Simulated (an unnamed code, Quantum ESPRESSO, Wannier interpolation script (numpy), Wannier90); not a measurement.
# free-standing square Fe monolayer, spacing 2.671 A: intrinsic Hall effects, part 2 of 2

Aim: the intrinsic anomalous Hall and Nernst conductivities of free-standing square Fe monolayer, spacing 2.671 A, and how far they are converged.

Quantum ESPRESSO and Wannier90; PBEsol, plane waves, spinors with spin–orbit coupling; Wannier interpolation.

So far. Step 2 (SCF on spinors): The run ends ferromagnetic, in the typed pattern.

### 7. Check of the interpolation

Level of this step: PBEsol plane-wave DFT on spinors with spin-orbit coupling, PseudoDojo norm-conserving fully relativistic potentials; Wannier interpolation (Wannier90).

Before any sum the model is held against the path.

The input, w.win:

```
(the same file with)
geninterp = true
```

The run is started by

```bash
OMP_NUM_THREADS=1 postw90.x w > geninterp.out
```

The log of the run:

```text
[excerpt: banners, tables of k-points and intermediate centres left out]
                                    SYSTEM
                                    ------
                              Lattice Vectors (Ang)
                    a_1     2.671000   0.000000   0.000000
                    a_2     0.000000   2.671000   0.000000
                    a_3     0.000000   0.000000  14.000000
                   Unit Cell Volume:      99.87937  (Ang^3)
                        Reciprocal-Space Vectors (Ang^-1)
                    b_1     2.352372   0.000000   0.000000
                    b_2     0.000000   2.352372   0.000000
                    b_3     0.000000   0.000000   0.448799
 *----------------------------------------------------------------------------*
 |   Site       Fractional Coordinate          Cartesian Coordinate (Ang)     |
 +----------------------------------------------------------------------------+
 | fe   1   0.00000   0.00000   0.50000   |    0.00000   0.00000   7.00000    |
 *----------------------------------------------------------------------------*
 *-------------------------------- POSTW90 -----------------------------------*
 |  Number of Wannier Functions               :                18             |
 |  Number of electrons per state             :                 1             |
 |  Scissor shift applied to conduction bands :             0.000             |
 |  Number of valence bands                   :       not defined             |
 |  Fermi energy (eV)                         :             0.000             |
 |  Output verbosity (1=low, 5=high)          :                 1             |
 |  Timing Level (1=low, 5=high)              :                 1             |
 |  Optimisation (0=memory, 3=speed)          :                 3             |
[... cut ...]
 *----------------------------------------------------------------------------*
 *----------------------------------------------------------------------------*
 *------------------------Generic Band Interpolation--------------------------*
 |  Compute Properties at given k-points      :                 T             |
 |  Calculate band gradients                  :                 F             |
 |  Write data into a single file             :                 T             |
 *----------------------------------------------------------------------------*
 *---------------------------------- K-MESH ----------------------------------*
 +----------------------------------------------------------------------------+
 |                    Distance to Nearest-Neighbour Shells                    |
 |                    ------------------------------------                    |
 |          Shell             Distance (Ang^-1)          Multiplicity         |
 |          -----             -----------------          ------------         |
 +----------------------------------------------------------------------------+
 | The b-vectors are chosen automatically                                     |
 | The following shells are used:                       1,  2                 |
 +----------------------------------------------------------------------------+
 |                        Shell   # Nearest-Neighbours                        |
 |                        -----   --------------------                        |
 |                          1               2                                 |
 |                          2               4                                 |
 +----------------------------------------------------------------------------+
 | Completeness relation is fully satisfied [Eq. (B1), PRB 56, 12847 (1997)]  |
 +----------------------------------------------------------------------------+
 |                  b_k Vectors (Ang^-1) and Weights (Ang^2)                  |
 |                  ----------------------------------------                  |
 |            No.         b_k(x)      b_k(y)      b_k(z)        w_b           |
 |            ---        --------------------------------     --------        |
 +----------------------------------------------------------------------------+
 |                           b_k Directions (Ang^-1)                          |
 |                           -----------------------                          |
 |            No.           x           y           z                         |
 |            ---        --------------------------------                     |
 +----------------------------------------------------------------------------+
 Reading restart information from file w.chk :
 written on   at 22:20:50 ... done
 *---------------------------------------------------------------------------*
 |                      Generic Band Interpolation routines                  |
 *---------------------------------------------------------------------------*
 |                                All done.                                  |
 *---------------------------------------------------------------------------*
 All done: postw90 exiting
```

Hardware: 1 MPI rank of Arm Neoverse V2, shared host.

Wannier model against the run's bands. Electronic bands along the path, in eV, zero at the Fermi level; # counts the bands kept:

```
  point     #5     #6     #7     #8     #9   #10   #11   #12
      Γ  -2.07  -2.01  -1.65  -1.05   0.07  0.29  0.58  1.03
halfway  -2.77  -1.99  -1.99  -0.63  -0.29  0.49  1.12  1.45
      X  -1.95  -1.27  -0.66   0.90   1.06  1.06  1.19  1.23
halfway  -2.01  -0.63  -0.43   0.13   0.43  1.11  2.95  3.06
      M  -1.21  -0.87  -0.14  -0.09   1.30  2.14  5.49  5.61
halfway  -2.48  -1.99  -1.44  -0.15  -0.03  0.49  0.77  1.06
      Γ  -2.07  -2.01  -1.65  -1.05   0.07  0.29  0.58  1.03
```

The same for DFT:

| point | #5 | #6 | #7 | #8 | #9 | #10 | #11 | #12 |
| --- | --- | --- | --- | --- | --- | --- | --- | --- |
| Γ | -2.07 | -2.01 | -1.65 | -1.05 | 0.07 | 0.29 | 0.58 | 1.03 |
| X | -1.95 | -1.27 | -0.71 | 0.60 | 0.75 | 0.90 | 1.05 | 1.19 |
| M | -1.26 | -0.86 | -0.15 | -0.09 | 1.30 | 2.15 | 5.08 | 5.20 |
| Γ | -2.07 | -2.01 | -1.65 | -1.05 | 0.07 | 0.29 | 0.58 | 1.03 |

Read from the output:

```yaml
miss_along_the_path_near_the_fermi_energy_r_m_s: 0.0595 eV
miss_along_the_path_near_the_fermi_energy_largest: 0.3522 eV
```

### 8. Hall conductivity by postw90

postw90 sums the same curvature point by point at zero temperature, here on a coarse mesh as a check of size and sign.

The input, w.win:

```
(the same file with)
berry = true
berry_task = ahc
berry_kmesh = 60 60 1
berry_curv_adpt_kmesh = 3
berry_curv_adpt_kmesh_thresh = 200
fermi_energy_min = -2.3355
fermi_energy_max = -0.3355
fermi_energy_step = 0.1
```

The run is started by

```bash
OMP_NUM_THREADS=1 mpirun -n 2 postw90.x w > ahc.out
```

The log of the run:

```text
[excerpt: banners, tables of k-points and intermediate centres left out]
                                    SYSTEM
                                    ------
                              Lattice Vectors (Ang)
                    a_1     2.671000   0.000000   0.000000
                    a_2     0.000000   2.671000   0.000000
                    a_3     0.000000   0.000000  14.000000
                   Unit Cell Volume:      99.87937  (Ang^3)
                        Reciprocal-Space Vectors (Ang^-1)
                    b_1     2.352372   0.000000   0.000000
                    b_2     0.000000   2.352372   0.000000
                    b_3     0.000000   0.000000   0.448799
 *----------------------------------------------------------------------------*
 |   Site       Fractional Coordinate          Cartesian Coordinate (Ang)     |
 +----------------------------------------------------------------------------+
 | fe   1   0.00000   0.00000   0.50000   |    0.00000   0.00000   7.00000    |
 *----------------------------------------------------------------------------*
 *-------------------------------- POSTW90 -----------------------------------*
 |  Number of Wannier Functions               :                18             |
 |  Number of electrons per state             :                 1             |
 |  Scissor shift applied to conduction bands :             0.000             |
 |  Number of valence bands                   :       not defined             |
 |  Fermi energy     :      21 steps from   -2.336 to   -0.336 eV             |
 |  Output verbosity (1=low, 5=high)          :                 1             |
 |  Timing Level (1=low, 5=high)              :                 1             |
 |  Optimisation (0=memory, 3=speed)          :                 3             |
[... cut ...]
 ==========     4.2223     4.2985  -331.5477
 Fermi energy (ev):   -1.3355
  Points triggering refinement:    0( 0.00%)
 AHC (S/cm)       x          y          z
 ==========     4.1304     4.1548  -112.2861
 Fermi energy (ev):   -1.2355
  Points triggering refinement:    0( 0.00%)
 AHC (S/cm)       x          y          z
 ==========     4.0279     4.0347   -60.6100
 Fermi energy (ev):   -1.1355
  Points triggering refinement:    0( 0.00%)
 AHC (S/cm)       x          y          z
 ==========     4.0484     3.8734   -26.5975
 Fermi energy (ev):   -1.0355
  Points triggering refinement:    0( 0.00%)
 AHC (S/cm)       x          y          z
 ==========     3.4470     3.6657   -20.4090
 Fermi energy (ev):   -0.9355
  Points triggering refinement:    0( 0.00%)
 AHC (S/cm)       x          y          z
 ==========     3.5066     3.6008   -20.7894
 Fermi energy (ev):   -0.8355
  Points triggering refinement:    0( 0.00%)
 AHC (S/cm)       x          y          z
 ==========     3.2931     3.4046   -14.5934
 Fermi energy (ev):   -0.7355
  Points triggering refinement:    0( 0.00%)
 AHC (S/cm)       x          y          z
 ==========     3.5019     3.5406   -19.5410
 Fermi energy (ev):   -0.6355
  Points triggering refinement:    0( 0.00%)
 AHC (S/cm)       x          y          z
 ==========     3.2840     3.3489   -16.7759
 Fermi energy (ev):   -0.5355
  Points triggering refinement:    0( 0.00%)
 AHC (S/cm)       x          y          z
 ==========     3.2305     3.1995   -28.4991
 Fermi energy (ev):   -0.4355
  Points triggering refinement:    4( 0.11%)
 AHC (S/cm)       x          y          z
 ==========     3.0003     2.9963  -230.1908
 Fermi energy (ev):   -0.3355
  Points triggering refinement:    0( 0.00%)
 AHC (S/cm)       x          y          z
 ==========     2.7166     2.7428    97.4341
 All done: postw90 exiting
```

T = 0 K, mesh [60, 60, 1]. The anomalous Hall conductivity, xy by shift of the Fermi energy, zero at the Fermi energy typed for the model:

```
shift of the Fermi energy (eV)  anomalous Hall conductivity, xy (e²/h)
                        -1.000                                  -0.119
                        -0.900                                  -0.136
                        -0.800                                  -0.157
                        -0.700                                  -0.158
                        -0.600                                  -0.091
                        -0.500                                   -0.35
                        -0.400                                  -0.933
                        -0.300                                   -1.92
                        -0.200                                  -0.554
                        -0.100                                   -1.20
                         0.000                                  -0.406
                         0.100                                  -0.219
                         0.200                                  -0.096
                         0.300                                  -0.074
                         0.400                                  -0.075
                         0.500                                  -0.053
                         0.600                                   -0.07
                         0.700                                  -0.061
                         0.800                                  -0.103
                         0.900                                  -0.832
                         1.000                                   0.352
```

The scan is centred on the Fermi energy typed for the model. At zero temperature and on this coarse mesh it is a rough check.

### 9. Berry-phase sums

The Berry curvature peaks sharply where spin–orbit coupling splits states near the Fermi energy, so the sum is repeated on finer meshes, and a temperature smooths the occupation step.

A script takes Wannier90's subspace and gauge as they are, with no iterations of its own, and reads the exact spin matrices. Pairs of states closer than 0.02 eV are damped in the spin and orbital sums (the key broadening serves the optics alone). Meshes are rounded to multiples of the Wannier mesh, and the results are averaged over the point group, which imposes its zeros and equalities. The cell holds 14.0 Å along the normal, vacuum included. Logs give S/cm of that cell; tables and results give the sheet's conductance, and components with a current or field along the normal have no meaning. The axis is that of the majority spin, which the programs print as a positive magnetization.

The input, berry.in:

```
seed = w
model = wannier90
reduce_mesh = true
fermi_energy = -1.33553
temperature = 300
threads = 2
electrons = 8
moments = 0.000 -0.000 3.119
meshes = 60 60 1  130 130 1  195 195 1
outer_window = -6.64 25.87
frozen_window = -6.64 1.66
broadening = 0.05
plane = -0.5 -0.5 -0.0  1 0 0  0 1 0
plane_points = 61
node_window = 0.2
node_mesh = 14
```

The run is started by

```bash
python berry.py berry.in
```

The log of the run:

```text
Wannier interpolation of Berry-phase quantities

 bands 81, functions 18, k-points 25 (5 5 1), neighbours 6
 states in the outer window: 62 to 80; frozen: 11 to 14
 subspace: Omega_I = 15.6142 A^2 [...]; least singular value of the projections 2.73e-01; [...]; share on the trial orbitals 0.9658
 total spread 19.5993 A^2
   n      centre (A)                     spread (A^2)
   1   -0.0092   -0.0080    7.9145     1.5309
   2   -0.0007   -0.0040    6.0297     1.4620
   3   -0.0046   -0.0044    6.0840     1.5429
   4    0.0000    0.0027    7.9726     1.4636
   5    0.3757   -0.3590    7.0022     1.2693
   6    0.4081   -0.4101    6.9993     1.3034
[...]
sums are averaged over 16 operations of the point group (8 with time reversal)
 Fermi level of the model for 8 electrons at 300 K: -1.3708 eV (-35 meV from the typed one)
 model ready after 1 s

 anomalous Hall conductivity at the Fermi level (S/cm)
   mesh            T = 0: yz          zx          xy    |  T: yz          zx          xy       seconds   points summed
   60   60    1          0.0         0.0      -154.1  |         0.0         0.0      -174.6       0.9      3600
  130  130    1          0.0         0.0      -155.7  |         0.0         0.0      -175.7       0.7      2625
  195  195    1          0.0         0.0      -150.3  |         0.0         0.0      -174.9       1.2      5250
 mesh 60 60 1: spin Hall z:xy x:yz y:zx     -78.7       0.6       4.3; orbital     538.3     -22.4      44.0; Nernst   0.000   0.000  -1.065
 mesh 130 130 1: spin Hall z:xy x:yz y:zx     -79.2       0.6       4.3; orbital     538.5     -22.3      43.9; Nernst   0.000   0.000  -1.077
 mesh 195 195 1: spin Hall z:xy x:yz y:zx     -78.8       0.6       4.2; orbital     538.4     -22.3      43.9; Nernst   0.000   0.000  -1.068
 largest part removed by the averaging on the shifted mesh 60 60 1 (noise of model and mesh): ahc 0, shc 0, ohc 0

 at the Fermi level, T = 300 K: states below 8.000, density of states 2.026 /eV a cell
 anomalous Nernst conductivity yz zx xy (A/(m K)):     0.000     0.000    -1.068
 plasma energies xx yy zz (eV):    3.734    3.734    0.000
 spin moment of the model (muB):    0.000    0.000    3.190
 orbital moment about the atoms (muB):   0.0000   0.0000   0.1393
 spin Hall conductivity ((hbar/e) S/cm); rows current, columns field
   x         0.0        0.0        0.0
             0.0        0.0        0.6
             0.0       -4.2        0.0
   y         0.0        0.0       -0.6
             0.0        0.0        0.0
             4.2        0.0        0.0
   z         0.0      -78.8        0.0
            78.8        0.0        0.0
             0.0        0.0        0.0
 orbital (atom-centred) Hall conductivity ((hbar/e) S/cm); rows current, columns field
   x         0.0        0.0        0.0
             0.0        0.0      -22.3
             0.0      -43.9        0.0
   y         0.0        0.0       22.3
             0.0        0.0        0.0
            43.9        0.0        0.0
   z         0.0      538.4        0.0
          -538.4        0.0        0.0
             0.0        0.0        0.0
[...]
curvature map on 61 x 61 points: largest |Omega| x y z (A^2)        0.0        0.0       13.1

 touching points of neighbouring bands within 0.2 eV: 3 found (0 s; the search isn't exhaustive)
    k (fractional)              lower band  E-EF (eV)  Chern number
   0.2273   0.2430   0.0000        8      -0.106 line or unresolved
  -0.4168  -0.1240   0.0000        8       0.102 line or unresolved
  -0.1244  -0.4165   0.0000        8       0.100 line or unresolved

 done after 4 s
```

Run time: 4.6 s. Hardware: 2 threads; peak memory 0.13 GiB; 7.6 s of CPU time.

The model misses the run's bands near the Fermi energy by more than 50 meV r.m.s. or 400 meV, so its sums are not taken as properties.

Read from the output:

- least singular value of the projections: 0.2730
- miss along the path near the Fermi energy, r.m.s.: 0.0595 eV
- miss along the path near the Fermi energy, largest: 0.3522 eV

### 10. Outcome

| Quantity | Value |
| --- | --- |
| Hall conductivities | none obtained |

**Reading.** No Hall value is taken from this chain: the model missed its limits, as told above.

[Logs and program files are shortened in this print: banners, set-up blocks, solver, clock and traceback lines can be left out without a mark of their own.]

[Logs are printed without paths, hosts, clocks, repeated set-up lines and the standing remarks that a program may print on its own settings, such as how far it seeks lower states.]

[Hosts, paths, dates, database ids (printed as entryN), source tags and the programs' standing remarks are cut or masked in the printed files.]

[Where a cell is said to come from a database of computed structures, the database is the Materials Project.]

[Lattice constants of own cells that a recipe calls measured were typed without a cited source.]

[This study's Quantum ESPRESSO runs used version 7.5.]
